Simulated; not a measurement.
**Metal on semiconductor: SiC/GaN/TiC**

Aim: where the metal's Fermi level sits in the semiconductor's gap in SiC/GaN/TiC, and what the stack passes. The semiconductor is SiC zinc blende(111), undoped, with its far face capped by hydrogen, and the metal is TiC rock salt(111), with GaN wurtzite(0001) between them (whole bilayers). After relaxation the nearest pair at the metal is Ti–Ga at 2.92 Å, at a slant. The common net has a side of 3.097 Å, which strains the semiconductor by +0.0 %, the layer between by -3.8 % and the metal by +1.1 %, against typed lattice constants near PBE's. The first steps treat the bulk crystals alone.

Program: an electronic-structure code. Level of theory: PBE DFT, plane waves, PAW files, in the first sound run; inputs show where later runs differ. Results are calculated unless marked as measured.

## Step 1: Set-up

It takes space group F-43m (No. 216, cubic). Conventional cell: a = 4.380 Å, b = 4.380 Å, c = 4.380 Å, α = 90.00°, β = 90.00°, γ = 90.00°. Nearest to Si lie 4 C at 1.90 Å. C has 4 Si at 1.90 Å nearest. Farther neighbours are not listed.

## Step 2: The strained electrode, electrode SiC zinc blende(111)

The electrode is held to the junction's net and relaxed along the normal; its spacing is used for the ideal lead layers.

Contents of input.yaml:

```yaml
crystal:
  lattice:
    - [3.097, 0.0, 0.0]
    - [-1.5485, 2.6820806755, 0.0]
    - [0.0, 0.0, 7.5866014998]
  atoms:
    - { symbol: Si, position: [0.0, 0.0, 0.0] }
    - { symbol: C, position: [0.0, 0.0, 0.25] }
    - { symbol: Si, position: [0.3333333333, 0.6666666667, 0.3333333333] }
    - { symbol: C, position: [0.3333333333, 0.6666666667, 0.5833333333] }
    - { symbol: Si, position: [0.6666666667, 0.3333333333, 0.6666666667] }
    - { symbol: C, position: [0.6666666667, 0.3333333333, 0.9166666667] }
kpoints:
  mp_grid: { grid: [12, 12, 4] }
scf:
  occupations: { method: fermi_dirac, width: 0.1 }
  max_iter: 150
hamiltonian:
  xc: pbe
relax:
  f_tol: 0.01
  max_steps: 40
  cell: { fix: [a, b, angles] }
```

On the command line:

```sh
> dft run input.yaml --threads 4 --pin off --max-ram 12288MiB --backend cpu --events-out ev --progress --plain --runs-dir out
```

Numbers of over 12 decimals in the logs are rounded to 6 here.

What it wrote:

```text
Engine: dft, aarch64-unknown-linux-gnu
Pseudopotentials: kind: paw
Pseudopotential: Si, paw, valence charge 4, recommended cutoff 420 eV (normal), Si.paw
Pseudopotential: C, paw, valence charge 4, recommended cutoff 420 eV (normal), C.paw
Functional definition: PBE
  parameter kappa = 0.804
  parameter beta = 0.066725
  exchange = pbe_x(kappa = kappa, mu = beta*pi^2/3)
  correlation = pbe_c(beta = beta)
Crystal: 6 atoms, lattice volume = 63.017 Å³
Basis set: ecut = 420 eV, 1225 PW (Γ), exchange–correlation on 48×48×108 points (8 copies of the dense FFT grid, shifted against one another)
Bands: 18, of which v1, the nominal top of the filled ones, is band 12 counted from 1 (11 counted from 0)
Symmetry: 18 space group operations
Space group: R3m (ITA 160), of the structure as read, at distance tolerance 4.0e-5 Å
k-points: 69 of 576 (time reversal used)
Non-local potential: Si, projectors of the file, l = 0: 2, l = 1: 2, l = 2: 2
Non-local potential: C, projectors of the file, l = 0: 2, l = 1: 2, l = 2: 1
PAW form: soft (Blöchl's): semilocal exchange-correlation on the pseudo side does not see the compensation charge
PAW one-centre angular grid: Si, 110 points (default); XC on 64 Gauss nodes
PAW one-centre angular grid: C, 110 points (default); XC on 64 Gauss nodes
Initial density: superposition of atomic densities (neutral atoms: chi_scale 0, normalization atom), corrected by the library's trained network
Initial wavefunctions: pseudopotential atomic-orbital guess
Functional: x = pbe(κ = 0.804, μ = 0.219515), c = pbe(β = 0.066725)
SCF iter   1: F=—  HF=-2661.480583 eV  |F-HF|=—  |Δ(HF+E_count)|=         —  Δρ=2.38e-3  dr2=3.80e-3  ethr=1.77e-3  ⟨swp⟩=5.7  Hψ=7146  notcnv=0
preconditioner: auto → none  [insulator: Δε(μ)=1.348 eV  Ē_g=11.854 eV  σ=0.100 eV  W_gap=1.00  n_scr=4 (ndim 8)  ℏωp=22.9 eV  f_vac=0.000  D(μ)=0.00/eV (n_scr^D=0)  ε∞_Penn≈4.7]
SCF iter   2: F=—  HF=-2661.480514 eV  |F-HF|=—  |Δ(HF+E_count)|=   6.86e-5  Δρ=5.54e-4  dr2=5.85e-5  ethr=1.58e-5  ⟨swp⟩=2.3  Hψ=2590  notcnv=0
SCF iter   3: F=—  HF=-2661.480679 eV  |F-HF|=—  |Δ(HF+E_count)|=   1.65e-4  Δρ=2.58e-4  dr2=1.20e-5  ethr=2.44e-7  ⟨swp⟩=2.8  Hψ=1980  notcnv=0
iter 4 did not close the SCF: its close was put off for the readings that it lacked (scf_convergence_deferred on its scf_iter line)
SCF iter   4: F=-2661.480725 eV  HF=-2661.480725 eV  |F-HF|=1.88e-7  |Δ(HF+E_count)|=   4.61e-5  Δρ=1.36e-5  dr2=5.17e-8  ethr=5.01e-8  ⟨swp⟩=2.0  Hψ=1946  notcnv=0
iter 5 did not close the SCF: its close was put off for the readings that it lacked (scf_convergence_deferred on its scf_iter line)
SCF iter   5: F=-2661.480725 eV  HF=-2661.480725 eV  |F-HF|=7.41e-10  |Δ(HF+E_count)|=   2.12e-7  Δρ=1.49e-6  dr2=9.24e-10  ethr=2.16e-10  ⟨swp⟩=2.0  Hψ=1968  notcnv=0
SCF iter   6: F=-2661.480725 eV  HF=-2661.480725 eV  |F-HF|=3.09e-11  |Δ(HF+E_count)|=  8.72e-10  Δρ=2.40e-7  dr2=2.16e-11  ethr=3.85e-12  ⟨swp⟩=1.4  Hψ=3467  notcnv=0
SCF 1 converged in 6 iterations: F = -2661.480725 eV  dr2 = 2.16e-11
  greatest PAW one-centre occupation: 0.643 electrons in one spin orbital (limit 2), on the C atom at site 5 (counted from 0), in its partial waves of l = 0
relax step   1: F+E_penalty+E_count = -2661.48072521 eV  Δ(F+E_penalty+E_count) = +0.000e0 eV  max|allowed force component| = 6.019e-4 eV/Å  Δτ_max = 0.0000 Å  P = -0.028 GPa  Ω = 63.017 Å³  fix = [a, b, alpha, beta, gamma]  reactions: a -0.015, b -0.015 GPa  (6 SCF iters, dr2 threshold 1.00e-7 eV, accepted)
Crystal: 6 atoms, lattice volume = 63.013 Å³
Initial density: handed on by an earlier stage of this run
Initial wavefunctions: those handed on with the density
iter 1 solved again at ethr=1.37e-9 eV; its pass at ethr=3.10e-3 eV (dr2=3.29e-7 eV) is discarded
SCF iter   1: F=—  HF=-2661.480711 eV  |F-HF|=—  |Δ(HF+E_count)|=         —  Δρ=2.20e-5  dr2=3.34e-7  ethr=1.37e-9  ⟨swp⟩=2.7  Hψ=6870  notcnv=0
preconditioner: auto → none  [insulator: Δε(μ)=1.373 eV  Ē_g=11.864 eV  σ=0.100 eV  W_gap=1.00  n_scr=4 (ndim 8)  ℏωp=22.9 eV  f_vac=0.000  D(μ)=0.00/eV (n_scr^D=0)  ε∞_Penn≈4.7]
SCF iter   2: F=—  HF=-2661.480735 eV  |F-HF|=—  |Δ(HF+E_count)|=   2.39e-5  Δρ=5.92e-6  dr2=1.72e-8  ethr=1.37e-9  ⟨swp⟩=2.0  Hψ=2070  notcnv=0
iter 3 did not close the SCF: its close was put off for the readings that it lacked (scf_convergence_deferred on its scf_iter line)
SCF iter   3: F=-2661.480735 eV  HF=-2661.480735 eV  |F-HF|=8.64e-11  |Δ(HF+E_count)|=   4.45e-9  Δρ=1.91e-6  dr2=1.30e-9  ethr=7.19e-11  ⟨swp⟩=2.1  Hψ=2054  notcnv=0
iter 4 did not close the SCF: its close was put off for the readings that it lacked (scf_convergence_deferred on its scf_iter line)
SCF iter   4: F=-2661.480735 eV  HF=-2661.480735 eV  |F-HF|=1.64e-11  |Δ(HF+E_count)|=  2.50e-11  Δρ=3.09e-7  dr2=2.37e-11  ethr=5.40e-12  ⟨swp⟩=2.0  Hψ=2072  notcnv=0
iter 5 did not close the SCF: its close was put off for the readings that it lacked (scf_convergence_deferred on its scf_iter line)
SCF iter   5: F=-2661.480735 eV  HF=-2661.480735 eV  |F-HF|=9.09e-13  |Δ(HF+E_count)|=  1.86e-11  Δρ=2.91e-8  dr2=3.26e-13  ethr=1.00e-12  ⟨swp⟩=1.0  Hψ=1242  notcnv=0
iter 6 did not close the SCF: its close was put off for the readings that it lacked (scf_convergence_deferred on its scf_iter line)
SCF iter   6: F=-2661.480735 eV  HF=-2661.480735 eV  |F-HF|=4.55e-13  |Δ(HF+E_count)|=  4.55e-13  Δρ=5.73e-9  dr2=1.10e-14  ethr=1.00e-12  ⟨swp⟩=1.0  Hψ=1242  notcnv=0
SCF iter   7: F=-2661.480735 eV  HF=-2661.480735 eV  |F-HF|=0.00e0  |Δ(HF+E_count)|=  1.36e-12  Δρ=1.24e-9  dr2=7.56e-16  ethr=1.00e-12  ⟨swp⟩=1.0  Hψ=2760  notcnv=0
SCF 2 converged in 7 iterations: F = -2661.480735 eV  dr2 = 7.56e-16
relax step   2: F+E_penalty+E_count = -2661.48073472 eV  Δ(F+E_penalty+E_count) = -9.504e-6 eV  max|allowed force component| = 1.022e-3 eV/Å  Δτ_max = 0.0000 Å  P = -0.011 GPa  Ω = 63.013 Å³  energy of the carried Pulay correction = +8.637e-6 eV  fix = [a, b, alpha, beta, gamma]  reactions: a -0.010, b -0.010 GPa  (7 SCF iters, dr2 threshold 7.10e-9 eV, accepted)
Initial wavefunctions: pseudopotential atomic-orbital guess (no wavefunctions were taken with the density)
iter 1 solved again at ethr=7.88e-8 eV; its pass at ethr=3.10e-3 eV (dr2=1.89e-5 eV) is discarded
SCF iter   1: F=—  HF=-2661.480711 eV  |F-HF|=—  |Δ(HF+E_count)|=         —  Δρ=4.10e-6  dr2=4.73e-9  ethr=7.88e-8  ⟨swp⟩=3.0  Hψ=10492  notcnv=0
eigensolver tolerance schedule: the retry pair's looser diagonalisation over-reported the residual by 3996.91 of it (diagonalisation noise at 0.11 of the residual, at the tolerance the schedule requests for it); recorded, not acted on — ethr = c·dr2/N_el stays at c = 1.0e-1
SCF iter   2: F=—  HF=-2661.480735 eV  |F-HF|=—  |Δ(HF+E_count)|=   2.40e-5  Δρ=2.24e-6  dr2=1.79e-9  ethr=1.97e-11  ⟨swp⟩=3.0  Hψ=2815  notcnv=0
SCF iter   3: F=—  HF=-2661.480735 eV  |F-HF|=—  |Δ(HF+E_count)|=  2.13e-10  Δρ=1.44e-6  dr2=6.54e-10  ethr=7.44e-12  ⟨swp⟩=1.0  Hψ=1242  notcnv=0
SCF iter   4: F=—  HF=-2661.480735 eV  |F-HF|=—  |Δ(HF+E_count)|=  4.27e-11  Δρ=9.20e-7  dr2=2.44e-10  ethr=2.73e-12  ⟨swp⟩=1.0  Hψ=1242  notcnv=0
SCF iter   5: F=—  HF=-2661.480735 eV  |F-HF|=—  |Δ(HF+E_count)|=  1.82e-12  Δρ=7.00e-7  dr2=1.37e-10  ethr=1.02e-12  ⟨swp⟩=1.0  Hψ=1242  notcnv=0
SCF iter   6: F=—  HF=-2661.480735 eV  |F-HF|=—  |Δ(HF+E_count)|=  9.09e-13  Δρ=5.39e-7  dr2=8.16e-11  ethr=1.00e-12  ⟨swp⟩=1.0  Hψ=1242  notcnv=0
iter 7 did not close the SCF: its close was put off for the readings that it lacked (scf_convergence_deferred on its scf_iter line)
SCF iter   7: F=-2661.480735 eV  HF=-2661.480735 eV  |F-HF|=1.82e-12  |Δ(HF+E_count)|=  9.09e-13  Δρ=2.86e-7  dr2=2.31e-11  ethr=1.00e-12  ⟨swp⟩=1.0  Hψ=1242  notcnv=0
iter 8 did not close the SCF: its close was put off for the readings that it lacked (scf_convergence_deferred on its scf_iter line)
SCF iter   8: F=-2661.480735 eV  HF=-2661.480735 eV  |F-HF|=4.55e-13  |Δ(HF+E_count)|=  9.09e-13  Δρ=1.04e-7  dr2=3.04e-12  ethr=1.00e-12  ⟨swp⟩=1.0  Hψ=1242  notcnv=0
iter 9 did not close the SCF: its close was put off for the readings that it lacked (scf_convergence_deferred on its scf_iter line)
SCF iter   9: F=-2661.480735 eV  HF=-2661.480735 eV  |F-HF|=4.55e-13  |Δ(HF+E_count)|=  9.09e-13  Δρ=3.64e-8  dr2=3.63e-13  ethr=1.00e-12  ⟨swp⟩=1.0  Hψ=1242  notcnv=0
iter 10 did not close the SCF: its close was put off for the readings that it lacked (scf_convergence_deferred on its scf_iter line)
SCF iter  10: F=-2661.480735 eV  HF=-2661.480735 eV  |F-HF|=1.36e-12  |Δ(HF+E_count)|=  4.55e-13  Δρ=3.81e-10  dr2=8.67e-17  ethr=1.00e-12  ⟨swp⟩=1.0  Hψ=1242  notcnv=0
SCF iter  11: F=-2661.480735 eV  HF=-2661.480735 eV  |F-HF|=9.09e-13  |Δ(HF+E_count)|=  9.09e-13  Δρ=4.02e-10  dr2=8.26e-17  ethr=1.00e-12  ⟨swp⟩=1.0  Hψ=2766  notcnv=0
SCF 3 converged in 11 iterations: F = -2661.480735 eV  dr2 = 8.26e-17
relax step   3: F+E_penalty+E_count = -2661.48073472 eV  Δ(F+E_penalty+E_count) = +2.274e-12 eV  max|allowed force component| = 1.022e-3 eV/Å  Δτ_max = 0.0000 Å  P = -0.012 GPa  Ω = 63.013 Å³  fix = [a, b, alpha, beta, gamma]  reactions: a -0.011, b -0.011 GPa  stress off target by 1.37e-2 GPa on what of the cell is left free  SCF on the basis re-selected at this cell (its energy is not comparable with the rows above)  (11 SCF iters)
basis re-selected at this cell: Δ(F+E_penalty+E_count) = +2.274e-12 eV, ΔP = -0.000 GPa vs the last step (what re-selecting the basis moved, of the pressure what is left beyond the Pulay correction that the steps carried, after the strain that the cell walked since its last selection, with what the two solves' SCF thresholds leave and, on support functions, any second-order correction that the steps lacked; it is no  [...]
SCF converged after 11 iterations
Free energy (F): -2661.480735 eV
Harris-Foulkes:  -2661.480735 eV  (|F-HF|=9.09e-13)
Internal energy: -2661.480680 eV  (E = F + TS)
E sigma→0 (E₀):  -2661.480708 eV
Entropy (-TS):   -0.000054 eV (-0.009 meV/atom)
Fermi energy:    10.071551 eV
--- Per-component energies (eV) ---
  E_band       = 82.509951
  E_kinetic    = 404.742827
  E_local      = -315.956988  (includes V_loc(G=0)·N_el)
  E_nonlocal   = 154.990211
  E_hartree    = 96.611039
  E_xc         = -315.708293
  E_vxc        = -327.066085  (∫ρ·V_xc dr)
  E_paw        = -1836.062422  (= ΣΔE_a)
  E_vpaw       = -27.422126  (= ΣTr[D̂ρ^β])
  E_aug_tail   = 0.000034  (compensation charges beyond the density's cutoff)
  E_ewald      = -850.097088
  E_smearing   = -0.000054  (= −TS)
  E_closure    = 0.000000  (closes the sum)
  Σ components = -2661.480735   (vs F -2661.480735, Δ=0.00e0)
--- Forces (eV/Å), atoms counted from 1 ---
  atom   1  Si    -0.00000000     0.00000000     0.00102225
  atom   2  C      0.00000000    -0.00000000    -0.00102214
  atom   3  Si    -0.00000000     0.00000000     0.00102225
  atom   4  C      0.00000000    -0.00000000    -0.00102214
  atom   5  Si    -0.00000000     0.00000000     0.00102225
  atom   6  C      0.00000000    -0.00000000    -0.00102214
  max |Σ_I F_I| component: 3.54e-7 eV/Å
--- Stress (GPa, compression-positive) ---
       -0.010601       0.000000      -0.000000
        0.000000      -0.010601      -0.000000
       -0.000000      -0.000000      -0.013740
  P = ⅓ Tr σ = -0.0116 GPa (-0.116 kbar)
--- Relaxed structure (2 steps of the walk, 2 accepted, 1 SCFs on fresh bases) ---
  F+E_penalty+E_count = -2661.48073472 eV   max|allowed force component| = 1.022e-3 eV/Å   (the final SCF, on the basis selected at the relaxed cell)
  cell:  # Å, volume = 63.0125 Å³
    - [3.097000, 0, 0]
    - [-1.548500, 2.682081, 0]
    - [0, 0, 7.586017]
  atoms:
    - { symbol: Si, position: [0, 0, -3.873759538431512e-6] }
    - { symbol: C, position: [0, 0, 0.250004] }
    - { symbol: Si, position: [0.333333, 0.666667, 0.333329] }
    - { symbol: C, position: [0.333333, 0.666667, 0.583337] }
    - { symbol: Si, position: [0.666667, 0.333333, 0.666663] }
    - { symbol: C, position: [0.666667, 0.333333, 0.916671] }
```

Elapsed: 6.2 s, on 4 threads of Arm Neoverse V1, shared host; peak memory 0.43 GiB; 23 s of CPU time.

Little changed from the start: no atom moved by 0.005 Å and no cell edge by 0.1 %.

Numbers from this step:

```yaml
free_energy: -2661.4807 eV
fermi_energy: 10.07 eV
pressure: -0.01165 GPa
```

## Step 3: The strained electrode, electrode TiC rock salt(111)

System of this step: TiC. Symmetry: R-3m, No. 166, trigonal system. Conventional cell: a = 3.097 Å, b = 3.097 Å, c = 7.439 Å, α = 90.00°, β = 90.00°, γ = 120.00°. Ti has 6 C at 2.18 Å nearest. Nearest to C lie 6 Ti at 2.18 Å. Farther neighbours are not listed.

The electrode is held to the junction's net and relaxed along the normal; its spacing is used for the ideal lead layers.

input.yaml, the sections that differ from step 2:

```yaml
crystal:
  lattice:
    - [3.097, 0.0, 0.0]
    - [-1.5485, 2.6820806755, 0.0]
    - [0.0, 0.0, 7.4393771811]
  atoms:
    - { symbol: Ti, position: [0.0, 0.0, 0.0] }
    - { symbol: C, position: [0.3333333333, 0.6666666667, 0.1666666667] }
    - { symbol: Ti, position: [0.6666666667, 0.3333333333, 0.3333333333] }
    - { symbol: C, position: [0.0, 0.0, 0.5] }
    - { symbol: Ti, position: [0.3333333333, 0.6666666667, 0.6666666667] }
    - { symbol: C, position: [0.6666666667, 0.3333333333, 0.8333333333] }
# kpoints, scf, hamiltonian, relax: as in step 2
```

What it wrote:

```text
[...]
Crystal: 6 atoms, lattice volume = 61.794 Å³
Basis set: ecut = 420 eV, 1213 PW (Γ), exchange–correlation on 48×48×100 points (8 copies of the dense FFT grid, shifted against one another)
Bands: 30, of which v1, the nominal top of the filled ones, is band 24 counted from 1 (23 counted from 0)
Symmetry: 36 space group operations
[...]
k-points: 69 of 576
[...]
SCF iter   1: F=—  HF=-8256.808493 eV  |F-HF|=—  |Δ(HF+E_count)|=         —  Δρ=3.70e-3  dr2=5.68e-3  ethr=1.77e-3  ⟨swp⟩=4.0  Hψ=7788  notcnv=0
[...]
SCF iter   6: F=-8256.807477 eV  HF=-8256.807477 eV  |F-HF|=1.86e-9  |Δ(HF+E_count)|=   4.18e-9  Δρ=7.70e-6  dr2=2.37e-8  ethr=2.08e-10  ⟨swp⟩=4.0  Hψ=6144  notcnv=0
SCF 1 converged in 6 iterations: F = -8256.807477 eV  dr2 = 2.37e-8
[...]
relax step   1: F+E_penalty+E_count = -8256.80747747 eV  Δ(F+E_penalty+E_count) = +0.000e0 eV  max|allowed force component| = 8.708e-26 eV/Å  Δτ_max = 0.0000 Å  P = -3.075 GPa  Ω = 61.794 Å³  fix = [a, b, alpha, beta, gamma]  reactions: a -5.191, b -5.191 GPa  (6 SCF iters, dr2 threshold 1.00e-7 eV, accepted)
Crystal: 6 atoms, lattice volume = 61.998 Å³
[...]
SCF iter   4: F=-8256.807657 eV  HF=-8256.807657 eV  |F-HF|=1.47e-7  |Δ(HF+E_count)|=   8.55e-7  Δρ=2.99e-5  dr2=4.21e-7  ethr=1.25e-9  ⟨swp⟩=3.0  Hψ=7257  notcnv=0
SCF 2 converged in 4 iterations: F = -8256.807657 eV  dr2 = 4.21e-7
relax step   2: F+E_penalty+E_count = -8256.80765689 eV  Δ(F+E_penalty+E_count) = -1.794e-4 eV  max|allowed force component| = 8.669e-26 eV/Å  Δτ_max = 0.0000 Å  P = -3.861 GPa  Ω = 61.998 Å³  energy of the carried Pulay correction = -3.352e-4 eV  fix = [a, b, alpha, beta, gamma]  reactions: a -5.620, b -5.620 GPa  (4 SCF iters, dr2 threshold 6.00e-7 eV, accepted)
Crystal: 6 atoms, lattice volume = 61.952 Å³
[...]
SCF iter   3: F=-8256.807784 eV  HF=-8256.807784 eV  |F-HF|=3.26e-8  |Δ(HF+E_count)|=   1.52e-7  Δρ=2.23e-5  dr2=1.60e-7  ethr=6.14e-10  ⟨swp⟩=4.0  Hψ=6235  notcnv=0
SCF 3 converged in 3 iterations: F = -8256.807784 eV  dr2 = 1.60e-7
relax step   3: F+E_penalty+E_count = -8256.80778402 eV  Δ(F+E_penalty+E_count) = -1.271e-4 eV  max|allowed force component| = 6.047e-26 eV/Å  Δτ_max = 0.0000 Å  P = -3.683 GPa  Ω = 61.952 Å³  energy of the carried Pulay correction = -2.586e-4 eV  fix = [a, b, alpha, beta, gamma]  reactions: a -5.523, b -5.523 GPa  (3 SCF iters, dr2 threshold 2.95e-7 eV, accepted)
[...]
SCF iter   5: F=-8256.808040 eV  HF=-8256.808040 eV  |F-HF|=5.46e-12  |Δ(HF+E_count)|=  4.00e-11  Δρ=2.56e-7  dr2=3.61e-11  ethr=1.00e-12  ⟨swp⟩=4.0  Hψ=6462  notcnv=0
SCF 4 converged in 5 iterations: F = -8256.808040 eV  dr2 = 3.61e-11
relax step   4: F+E_penalty+E_count = -8256.80804003 eV  Δ(F+E_penalty+E_count) = -2.560e-4 eV  max|allowed force component| = 6.210e-26 eV/Å  Δτ_max = 0.0000 Å  P = -3.678 GPa  Ω = 61.952 Å³  fix = [a, b, alpha, beta, gamma]  reactions: a -5.521, b -5.521 GPa  stress off target by 7.76e-3 GPa on what of the cell is left free  SCF on the basis re-selected at this cell (its energy is not comparable with the rows above)  (5 SCF iters)
basis re-selected at this cell: Δ(F+E_penalty+E_count) = -2.560e-4 eV, ΔP = +0.005 GPa vs the last step (what re-selecting the basis moved, of the pressure what is left beyond the Pulay correction that the steps carried, after the strain that the cell walked since its last selection, with what the two solves' SCF thresholds leave and, on support functions, any second-order correction that the steps lacked; it is no m [...]
SCF converged after 5 iterations
Free energy (F): -8256.808040 eV
[...]
Internal energy: -8256.777541 eV  (E = F + TS)
E sigma→0 (E₀):  -8256.792790 eV
Entropy (-TS):   -0.030499 eV (-5.083 meV/atom)
Fermi energy:    14.437172 eV
[...]
--- Stress (GPa, compression-positive) ---
       -5.520567       0.000000       0.000000
        0.000000      -5.520567       0.000000
        0.000000       0.000000       0.007762
  P = ⅓ Tr σ = -3.6778 GPa (-36.778 kbar)
--- Relaxed structure (3 steps of the walk, 3 accepted, 1 SCFs on fresh bases) ---
[...]
cell:  # Å, volume = 61.9516 Å³
    - [3.097000, 0, 0]
    - [-1.548500, 2.682081, 0]
    - [0, 0, 7.458290]
  atoms:
    - { symbol: Ti, position: [0, 0, 0] }
    - { symbol: C, position: [0.333333, 0.666667, 0.166667] }
    - { symbol: Ti, position: [0.666667, 0.333333, 0.333333] }
    - { symbol: C, position: [0, 0, 0.5] }
    - { symbol: Ti, position: [0.333333, 0.666667, 0.666667] }
    - { symbol: C, position: [0.666667, 0.333333, 0.833333] }
```

Wall time 5.6 s (4 threads); peak memory 0.44 GiB.

Relaxation path:

```csv
step,energy less that of the first step (eV),largest force component (eV/Å),pressure (GPa),volume (Å³)
1,0.0000,0.0000,-3.08,61.79
2,-0.0002,0.0000,-3.86,62.00
3,-0.0003,0.0000,-3.68,61.95
4*,-0.0006,0.0000,-3.68,61.95
```

Relaxation steps marked * repeat the geometry before them on a plane-wave basis chosen anew for their cell, so energy and pressure can jump there.

Forces are held to the 36 operations that the run works with; a distortion that breaks them can't arise in this run.

```csv
"conventional cell, symmetrised",before,after,change
a (Å),3.097,3.097,-0.0 %
b (Å),3.097,3.097,-0.0 %
c (Å),7.439,7.458,+0.3 %
volume (Å³/atom),10.30,10.33,+0.3 %
```

The relaxed structure:

```xyz
6
Lattice="3.0970 0.0000 0.0000 -1.5485 2.6821 0.0000 0.0000 0.0000 7.4583" Properties=species:S:1:pos:R:3 pbc="T T T"
Ti    0.0000    0.0000    0.0000
C     0.0000    1.7881    1.2430
Ti    1.5485    0.8940    2.4861
C     0.0000    0.0000    3.7291
Ti    0.0000    1.7881    4.9722
C     1.5485    0.8940    6.2152
```

This step gave:

| Quantity | Value |
| --- | --- |
| free energy | -8256.8080 eV |
| Fermi energy | 14.44 eV |
| pressure | -3.678 GPa |

(Part 1 of 4 ends here.)

[Logs are printed without paths, hosts, clocks, repeated set-up lines and the standing remarks that a program may print on its own settings, such as how far it seeks lower states.]

[Hosts, paths, dates, database ids (printed as entryN), source tags and the programs' standing remarks are cut or masked in the printed files.]
